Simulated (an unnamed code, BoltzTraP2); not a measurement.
# CsCuBr2 (invented, alpha-NaFeO2 type): band edges, effective masses and transport

Wanted: the gap, valleys, effective masses and constant-relaxation-time transport of CsCuBr2 (invented, alpha-NaFeO2 type).

Method: DFT PBE, scalar-relativistic, plane waves, PAW, in the unnamed code.

## 1. The starting structure

It takes space group R-3m (No. 166, trigonal). The conventional cell has a = 4.497 Å, b = 4.497 Å, c = 22.032 Å, α = 90.00°, β = 90.00°, γ = 120.00°. Nearest to Cs lie 6 Br at 3.18 Å. Nearest to Cu lie 6 Br at 3.18 Å. Nearest to Br lie 3 Cs at 3.18 Å and 3 Cu at 3.18 Å. Farther neighbours and most contacts between anions are not listed.

## 2. A first look on a coarse mesh

A coarse mesh with broad smearing shows cheaply whether there is a gap and how far the cell is from rest. The later settings follow from it.

Contents of input.yaml:

```yaml
crystal:
  lattice:
    - [2.2486, 1.29823, 7.343895]
    - [-2.2486, 1.29823, 7.343895]
    - [0.0, -2.596459, 7.343895]
  atoms:
    - { symbol: Cs, position: [1.0, 0.0, 0.0] }
    - { symbol: Cu, position: [0.5, 0.5, 0.5] }
    - { symbol: Br, position: [0.25, 0.25, 0.25] }
    - { symbol: Br, position: [0.75, 0.75, 0.75] }
kpoints:
  mp_grid: { grid: [6, 6, 6] }
hamiltonian:
  xc: pbe
scf:
  occupations: { method: gaussian, width: 0.1 }
output:
  forces: true
  stress: true
  eigenvalues: true
```

On the command line:

```sh
$ dft run input.yaml --threads 2 --pin off --max-ram 5120MiB --backend cpu --events-out ev --progress --plain --runs-dir out
```

Numbers of over 12 decimals in the logs are rounded to 6 here.

Log:

```text
basis.fft_grid_basis auto: the FFT boxes are laid along the combinations [[1, 0, -1], [0, 1, -1], [0, 0, 1]] of the cell's own vectors, 4.497, 4.497 and 7.789 Å long. The dense box has 32×32×54 points. Along the cell's own vectors, as sized, it would have 54×54×54, 2.85 times as many. Of the 12 symmetry operations that the crystal satisfies within crystal.symmetry.tolerance (time reversal apart; of a slab, those that [...]
Engine: dft, x86_64-unknown-linux-gnu
Pseudopotentials: kind: paw
Pseudopotential: Cs, paw, valence charge 9, recommended cutoff 420 eV (normal), Cs.paw
Pseudopotential: Cu, paw, valence charge 19, recommended cutoff 420 eV (normal), Cu.paw
Pseudopotential: Br, paw, valence charge 7, recommended cutoff 420 eV (normal), Br.paw
Functional definition: PBE
  parameter kappa = 0.804
  parameter beta = 0.066725
  exchange = pbe_x(kappa = kappa, mu = beta*pi^2/3)
  correlation = pbe_c(beta = beta)
Crystal: 4 atoms, lattice volume = 128.630 Å³
Basis set: ecut = 420 eV, 2503 PW (Γ), FFT grids on a1−a3, a2−a3, a3, exchange–correlation on 64×64×108 points (8 copies of the dense FFT grid, shifted against one another)
Bands: 26, of which v1, the nominal top of the filled ones, is band 21 counted from 1 (20 counted from 0)
Symmetry: 12 space group operations
Space group: R-3m (ITA 166), of the structure as read, at distance tolerance 5.0e-5 Å
k-points: 32 of 216
Non-local potential: Cs, projectors of the file, l = 0: 3, l = 1: 2, l = 2: 2, l = 3: 2
Non-local potential: Cu, projectors of the file, l = 0: 3, l = 1: 2, l = 2: 3, l = 3: 1
Non-local potential: Br, projectors of the file, l = 0: 2, l = 1: 2, l = 2: 2
PAW form: soft (Blöchl's): semilocal exchange-correlation on the pseudo side does not see the compensation charge
PAW one-centre angular grid: Cs, 194 points (default); XC on 64 Gauss nodes
PAW one-centre angular grid: Cu, 590 points (default); XC on 64 Gauss nodes
PAW one-centre angular grid: Br, 110 points (default); XC on 64 Gauss nodes
Initial density: superposition of atomic densities (neutral atoms: chi_scale 0, normalization atom), corrected by the library's trained network
Initial wavefunctions: pseudopotential atomic-orbital guess
Functional: x = pbe(κ = 0.804, μ = 0.219515), c = pbe(β = 0.066725)
SCF iter   1: F=—  HF=-17864.206428 eV  |F-HF|=—  |Δ(HF+E_count)|=         —  Δρ=2.69e-3  dr2=1.37e-2  ethr=1.77e-3  ⟨swp⟩=7.2  Hψ=4178  notcnv=0
preconditioner: auto → Resta (q_TF=auto, 2.264 Å⁻¹)  ε∞=5.4  [insulator: Δε(μ)=1.233 eV  Ē_g=8.852 eV  σ=0.100 eV  W_gap=1.00  n_scr=28 (ndim 8)  ℏωp=18.5 eV  f_vac=0.049  D(μ)=0.00/eV (n_scr^D=0)  ε∞_Penn≈5.4]
SCF iter   2: F=—  HF=-17864.205156 eV  |F-HF|=—  |Δ(HF+E_count)|=   1.27e-3  Δρ=1.59e-3  dr2=2.11e-3  ethr=3.26e-5  ⟨swp⟩=2.0  Hψ=1545  notcnv=0
SCF iter   3: F=—  HF=-17864.204456 eV  |F-HF|=—  |Δ(HF+E_count)|=   7.00e-4  Δρ=8.94e-4  dr2=1.61e-3  ethr=5.02e-6  ⟨swp⟩=2.0  Hψ=1472  notcnv=0
automatic band count: iteration 3 solves 25 bands in place of 26: the levels show a gap, and the empty bands left out lie too high to hold charge; the band table lists the bands solved (type scf.n_extra_bands for more)
SCF iter   4: F=—  HF=-17864.204221 eV  |F-HF|=—  |Δ(HF+E_count)|=   2.36e-4  Δρ=2.68e-4  dr2=2.51e-4  ethr=3.82e-6  ⟨swp⟩=2.0  Hψ=960  notcnv=0
SCF iter   5: F=—  HF=-17864.204240 eV  |F-HF|=—  |Δ(HF+E_count)|=   1.92e-5  Δρ=7.98e-5  dr2=1.00e-5  ethr=5.98e-7  ⟨swp⟩=2.1  Hψ=1248  notcnv=0
SCF iter   6: F=—  HF=-17864.204263 eV  |F-HF|=—  |Δ(HF+E_count)|=   2.32e-5  Δρ=2.58e-5  dr2=9.03e-7  ethr=2.38e-8  ⟨swp⟩=2.2  Hψ=1209  notcnv=0
SCF iter   7: F=—  HF=-17864.204264 eV  |F-HF|=—  |Δ(HF+E_count)|=   1.38e-6  Δρ=8.09e-6  dr2=1.24e-7  ethr=2.15e-9  ⟨swp⟩=2.2  Hψ=1233  notcnv=0
SCF iter   8: F=-17864.204265 eV  HF=-17864.204265 eV  |F-HF|=6.06e-9  |Δ(HF+E_count)|=   2.16e-7  Δρ=2.59e-6  dr2=1.26e-8  ethr=2.38e-10  ⟨swp⟩=7.1  Hψ=3753  notcnv=0
SCF 1 converged in 8 iterations: F = -17864.204265 eV  dr2 = 1.26e-8
  greatest PAW one-centre occupation: 1.000 electrons in one spin orbital (limit 2), on the Cu atom at site 1 (counted from 0), in its partial waves of l = 1
SCF converged after 8 iterations
Free energy (F): -17864.204265 eV
Harris-Foulkes:  -17864.204265 eV  (|F-HF|=6.06e-9)
Internal energy: -17864.204265 eV  (E = F + TS)
E sigma→0 (E₀):  -17864.204265 eV
Fermi energy:    5.047670 eV
--- Per-component energies (eV) ---
  E_band       = -605.881534
  E_kinetic    = 713.583592
  E_local      = -7085.214706  (includes V_loc(G=0)·N_el)
  E_nonlocal   = 588.999549
  E_hartree    = 3081.965489
  E_xc         = -789.621789
  E_vxc        = -444.645780  (∫ρ·V_xc dr)
  E_paw        = -11248.179610  (= ΣΔE_a)
  E_vpaw       = -542.539938  (= ΣTr[D̂ρ^β])
  E_aug_tail   = 0.000336  (compensation charges beyond the density's cutoff)
  E_ewald      = -3125.737126
  E_smearing   = -0.000000  (= −TS)
  E_closure    = -0.000000  (closes the sum)
  Σ components = -17864.204265   (vs F -17864.204265, Δ=0.00e0)
--- Forces (eV/Å), atoms counted from 1 ---
  atom   1  Cs    -0.00000000     0.00000000     0.00000000
  atom   2  Cu    -0.00000000     0.00000000    -0.00000000
  atom   3  Br    -0.00000000    -0.00000005    -2.07683534
  atom   4  Br     0.00000000     0.00000005     2.07683534
  max |Σ_I F_I| component: 1.94e-28 eV/Å
--- Stress (GPa, compression-positive) ---
        3.362900       0.000000      -0.000000
        0.000000       3.362900      -0.000000
       -0.000000      -0.000000       2.351970
  P = ⅓ Tr σ = 3.0259 GPa (30.259 kbar)
--- Band table (eV; the first three rows and the last of 32) ---
  k-point 0: bands = [... 17 lower, 4.1293, 4.1293, 4.3162, 4.3162, 5.6087, 9.1536, 10.1833, 10.3749]
  k-point 1: bands = [... 17 lower, 4.1601, 4.1670, 4.3433, 4.3910, 6.1067, 9.0889, 9.9387, 10.2995]
  k-point 2: bands = [... 17 lower, 4.1917, 4.2102, 4.3806, 4.4092, 6.5253, 8.8035, 10.0353, 10.5253]
  k-point 31: bands = [... 17 lower, 4.1325, 4.1325, 4.4183, 4.4183, 6.4134, 8.3610, 9.9687, 10.2099]
```

Elapsed: 2.5 s, on 2 threads of Intel Xeon Platinum 8488C (Sapphire Rapids), shared host; peak memory 0.51 GiB.

In the SCF lines HF is the Harris–Foulkes energy and dr2 the Hartree energy of the density residual, in eV; the loop may stop once dr2 is under the threshold and the program's other checks hold. Hψ counts applications of the Hamiltonian.

This step gave:

* free energy: -17864.2043 eV
* pressure: 3.026 GPa
* energy per atom: -4466.0511 eV
* volume per atom: 32.16 Å³
* VBM k: 0, 0, -0.5
* CBM k: 0, 0, 0
* gap on the ground-state mesh: 1.136 eV
* direct gap on the ground-state mesh: 1.292 eV

Force by atom:

| atom | x (eV/Å) | y (eV/Å) | z (eV/Å) | size |
| --- | --- | --- | --- | --- |
| Cs1 | 0.00 | 0.00 | 0.00 | 0.00 |
| Cu2 | 0.00 | 0.00 | 0.00 | 0.00 |
| Br3 | 0.00 | 0.00 | -2.08 | 2.08 |
| Br4 | 0.00 | 0.00 | 2.08 | 2.08 |

The cell starts compressed (3.0 GPa), and the mesh shows a gap of 1.14 eV.

## 3. Rough relaxation

The start is far from rest, so a rough relaxation on the coarse mesh comes first.

Changes to input.yaml since step 2:

```diff
@@ -20 +20,6 @@
   eigenvalues: true
+relax:
+  adjacent_minimum: "off"
+  f_tol: 0.05
+  max_steps: 80
+  cell: { stress_tol: 0.5 }
```

Log:

```text
[...]
Crystal: 4 atoms, lattice volume = 128.630 Å³
Basis set: ecut = 420 eV, 2503 PW (Γ), FFT grids on a1−a3, a2−a3, a3, exchange–correlation on 64×64×108 points (8 copies of the dense FFT grid, shifted against one another)
Bands: 26, of which v1, the nominal top of the filled ones, is band 21 counted from 1 (20 counted from 0)
Symmetry: 12 space group operations
[...]
k-points: 32 of 216
[...]
SCF iter   1: F=—  HF=-17864.206428 eV  |F-HF|=—  |Δ(HF+E_count)|=         —  Δρ=2.69e-3  dr2=1.37e-2  ethr=1.77e-3  ⟨swp⟩=7.2  Hψ=4178  notcnv=0
[...]
SCF iter   8: F=-17864.204265 eV  HF=-17864.204265 eV  |F-HF|=6.01e-9  |Δ(HF+E_count)|=   2.15e-7  Δρ=2.60e-6  dr2=1.25e-8  ethr=2.38e-10  ⟨swp⟩=10.1  Hψ=4077  notcnv=0
SCF 1 converged in 8 iterations: F = -17864.204265 eV  dr2 = 1.25e-8
[...]
relax step   1: F+E_penalty+E_count = -17864.20426461 eV  Δ(F+E_penalty+E_count) = +0.000e0 eV  max|allowed force component| = 2.077e0 eV/Å  Δτ_max = 0.0000 Å  P = +3.026 GPa  Ω = 128.630 Å³  (8 SCF iters, dr2 threshold 1.00e-7 eV, accepted)
Crystal: 4 atoms, lattice volume = 132.146 Å³
Basis set: ecut = 420 eV, 2551 PW (Γ), FFT grids on a1−a3, a2−a3, a3, exchange–correlation on 64×64×108 points (8 copies of the dense FFT grid, shifted against one another)
[...]
iter 1 solved again at ethr=6.42e-5 eV; its pass at ethr=3.10e-3 eV (dr2=2.70e-2 eV) is discarded
[...]
SCF iter   7: F=-17864.902357 eV  HF=-17864.902357 eV  |F-HF|=3.64e-8  |Δ(HF+E_count)|=   7.63e-7  Δρ=8.25e-6  dr2=8.21e-8  ethr=9.52e-10  ⟨swp⟩=8.8  Hψ=3873  notcnv=0
SCF 2 converged in 7 iterations: F = -17864.902357 eV  dr2 = 8.21e-8
relax step   2: F+E_penalty+E_count = -17864.90235663 eV  Δ(F+E_penalty+E_count) = -6.981e-1 eV  max|allowed force component| = 1.323e0 eV/Å  Δτ_max = 0.1950 Å  P = +0.441 GPa  Ω = 132.146 Å³  energy of the carried Pulay correction = -4.599e-4 eV  (7 SCF iters, dr2 threshold 4.00e-7 eV, accepted)
Crystal: 4 atoms, lattice volume = 130.354 Å³
[...]
SCF iter   7: F=-17865.311718 eV  HF=-17865.311718 eV  |F-HF|=3.88e-8  |Δ(HF+E_count)|=   1.54e-6  Δρ=9.99e-6  dr2=1.38e-7  ethr=9.52e-10  ⟨swp⟩=9.4  Hψ=4310  notcnv=0
SCF 3 converged in 7 iterations: F = -17865.311718 eV  dr2 = 1.38e-7
[...]
relax step   3: F+E_penalty+E_count = -17865.31171805 eV  Δ(F+E_penalty+E_count) = -4.094e-1 eV  max|allowed force component| = 7.087e-1 eV/Å  Δτ_max = 0.1949 Å  P = -0.475 GPa  Ω = 130.354 Å³  energy of the carried Pulay correction = -2.271e-4 eV  (7 SCF iters, dr2 threshold 4.00e-7 eV, accepted)
[...]
relax step   4: F+E_penalty+E_count = -17865.47861639 eV  Δ(F+E_penalty+E_count) = -1.669e-1 eV  max|allowed force component| = 8.210e-2 eV/Å  Δτ_max = 0.1969 Å  P = -0.026 GPa  Ω = 124.912 Å³  energy of the carried Pulay correction = +5.002e-4 eV  (7 SCF iters, dr2 threshold 4.00e-7 eV, accepted)
[...]
relax step   5: F+E_penalty+E_count = -17865.48655283 eV  Δ(F+E_penalty+E_count) = -7.936e-3 eV  max|allowed force component| = 3.239e-2 eV/Å  Δτ_max = 0.0118 Å  P = -0.102 GPa  Ω = 124.999 Å³  energy of the carried Pulay correction = +4.882e-4 eV  (5 SCF iters, dr2 threshold 4.00e-7 eV, accepted)
[...]
relax step   6: F+E_penalty+E_count = -17865.49368636 eV  Δ(F+E_penalty+E_count) = -7.134e-3 eV  max|allowed force component| = 1.560e-2 eV/Å  Δτ_max = 0.0080 Å  P = -0.054 GPa  Ω = 123.981 Å³  energy of the carried Pulay correction = +6.277e-4 eV  (8 SCF iters, accepted)
Basis set: ecut = 420 eV, 2419 PW (Γ), FFT grids on a1−a3, a2−a3, a3, exchange–correlation on 60×60×120 points (8 copies of the dense FFT grid, shifted against one another)
[...]
SCF iter   6: F=-17865.492874 eV  HF=-17865.492874 eV  |F-HF|=1.52e-7  |Δ(HF+E_count)|=   1.23e-6  Δρ=1.91e-6  dr2=2.55e-9  ethr=9.52e-12  ⟨swp⟩=4.5  Hψ=3865  notcnv=0
SCF 7 converged in 6 iterations: F = -17865.492874 eV  dr2 = 2.55e-9
relax step   7: F+E_penalty+E_count = -17865.49287408 eV  Δ(F+E_penalty+E_count) = +8.123e-4 eV  max|allowed force component| = 1.561e-2 eV/Å  Δτ_max = 0.0000 Å  P = -0.053 GPa  Ω = 123.981 Å³  stress off target by 1.30e-1 GPa  SCF on the basis re-selected at this cell (its energy is not comparable with the rows above)  (6 SCF iters)
basis re-selected at this cell: Δ(F+E_penalty+E_count) = +8.123e-4 eV, ΔP = +0.001 GPa vs the last step (what re-selecting the basis moved, of the pressure what is left beyond the Pulay correction that the steps carried, after the strain that the cell walked since its last selection, with what the two solves' SCF thresholds leave and, on support functions, any second-order correction that the steps lacked; it is no measure of the basis error at this ecutwfc). The dense FFT grid was sized anew with the basis: this SCF ran on 30×30×60 points, the steps before it on 32×32×54, so part of this shift can come from that change (see relax.cell in the input reference). [rest of the remark cut]
SCF converged after 6 iterations
Free energy (F): -17865.492874 eV
[...]
Internal energy: -17865.492874 eV  (E = F + TS)
E sigma→0 (E₀):  -17865.492874 eV
Fermi energy:    6.408700 eV
[...]
--- Forces (eV/Å), atoms counted from 1 ---
  atom   1  Cs     0.00000000    -0.00000000     0.00000000
  atom   2  Cu    -0.00000000     0.00000000     0.00000000
  atom   3  Br    -0.00000000     0.00000000     0.01561273
  atom   4  Br     0.00000000    -0.00000000    -0.01561273
  max |Σ_I F_I| component: 3.47e-18 eV/Å
--- Stress (GPa, compression-positive) ---
       -0.014745       0.000000      -0.000000
        0.000000      -0.014745      -0.000000
       -0.000000      -0.000000      -0.130278
  P = ⅓ Tr σ = -0.0533 GPa (-0.533 kbar)
--- Band table (eV; the first three rows and the last of 32) ---
  k-point 0: bands = [... 17 lower, 5.1118, 5.1949, 5.8167, 5.8167, 6.9430, 8.8153, 9.5768, 10.5096, ... 1 higher]
  k-point 1: bands = [... 17 lower, 5.1821, 5.2545, 5.6837, 5.7885, 7.7728, 9.1017, 9.6103, 10.7077, ... 1 higher]
  k-point 2: bands = [... 17 lower, 5.2252, 5.2268, 5.5823, 5.7936, 8.5611, 8.7344, 10.0731, 11.0430, ... 1 higher]
  k-point 31: bands = [... 17 lower, 5.1142, 5.1948, 5.8637, 5.8637, 7.9698, 8.3103, 9.1548, 10.6074, ... 1 higher]
--- Relaxed structure (6 steps of the walk, 6 accepted, 1 SCFs on fresh bases) ---
  F+E_penalty+E_count = -17865.49287408 eV   max|allowed force component| = 1.561e-2 eV/Å   (the final SCF, on the basis selected at the relaxed cell)
  cell:  # Å, volume = 123.9811 Å³
    - [2.155770, 1.244635, 7.701227]
    - [-2.155770, 1.244635, 7.701227]
    - [0, -2.489269, 7.701227]
  atoms:
    - { symbol: Cs, position: [1.0, 0.0, -5.551115123125783e-17] }
    - { symbol: Cu, position: [0.5, 0.5, 0.500000] }
    - { symbol: Br, position: [0.224264, 0.224264, 0.224264] }
    - { symbol: Br, position: [0.775736, 0.775736, 0.775736] }
```

The job ended after 18 s (2 threads; peak memory 0.53 GiB; 35 s of CPU time).

Relaxation path:

| step | energy less that of the first step (eV) | largest force component (eV/Å) | pressure (GPa) | volume (Å³) |
| --- | --- | --- | --- | --- |
| 1 | 0.0000 | 2.0768 | 3.03 | 128.63 |
| 2 | -0.6981 | 1.3227 | 0.44 | 132.15 |
| 3 | -1.1075 | 0.7087 | -0.48 | 130.35 |
| 4 | -1.2744 | 0.0821 | -0.03 | 124.91 |
| 5 | -1.2823 | 0.0324 | -0.10 | 125.00 |
| 6 | -1.2894 | 0.0156 | -0.05 | 123.98 |
| 7* | -1.2886 | 0.0156 | -0.05 | 123.98 |

Relaxation steps marked * repeat the geometry before them on a plane-wave basis chosen anew for their cell, so energy and pressure can jump there.

Forces are held to the 12 operations that the run works with; a distortion that breaks them can't arise in this run.

| conventional cell, symmetrised | before | after | change |
| --- | --- | --- | --- |
| a (Å) | 4.497 | 4.312 | -4.1 % |
| b (Å) | 4.497 | 4.312 | -4.1 % |
| c (Å) | 22.032 | 23.104 | +4.9 % |
| volume (Å³/atom) | 32.16 | 31.00 | -3.6 % |

The atoms that moved most (Å, as changes of fractional coordinates times the final cell):

| atom | dx | dy | dz | length |
| --- | --- | --- | --- | --- |
| Br3 | 0.000 | 0.000 | -0.595 | 0.595 |
| Br4 | 0.000 | 0.000 | 0.595 | 0.595 |

The relaxed structure:

```cif
data_structure
_symmetry_space_group_name_H-M 'P 1'
_symmetry_Int_Tables_number 1
_cell_length_a 8.0935
_cell_length_b 8.0935
_cell_length_c 8.0935
_cell_angle_alpha 30.895
_cell_angle_beta 30.895
_cell_angle_gamma 30.895
_cell_volume 123.98
loop_
_atom_site_label
_atom_site_type_symbol
_atom_site_fract_x
_atom_site_fract_y
_atom_site_fract_z
_atom_site_occupancy
Cs1 Cs 0.00000 0.00000 0.00000 1
Cu2 Cu 0.50000 0.50000 0.50000 1
Br3 Br 0.22426 0.22426 0.22426 1
Br4 Br 0.77574 0.77574 0.77574 1
```

This step gave:

| Quantity | Value |
| --- | --- |
| free energy | -17865.4929 eV |
| pressure | -0.05326 GPa |
| energy per atom | -4466.3732 eV |
| volume per atom | 31.00 Å³ |
| VBM k | -0.5, -0.5, -0.5 |
| gap on the ground-state mesh | 1.079 eV |
| direct gap on the ground-state mesh | 1.126 eV |

The relaxation ends with a largest force component of 0.016 eV/Å and a pressure of -0.05 GPa.

(Continued in part 2 of 4.)

[Launcher and loader lines and one remark on files are left out of these logs.]

[Logs are printed without paths, hosts, clocks, repeated set-up lines and the standing remarks that a program may print on its own settings, such as how far it seeks lower states.]

[Hosts, paths, dates, database ids (printed as entryN), source tags and the programs' standing remarks are cut or masked in the printed files.]
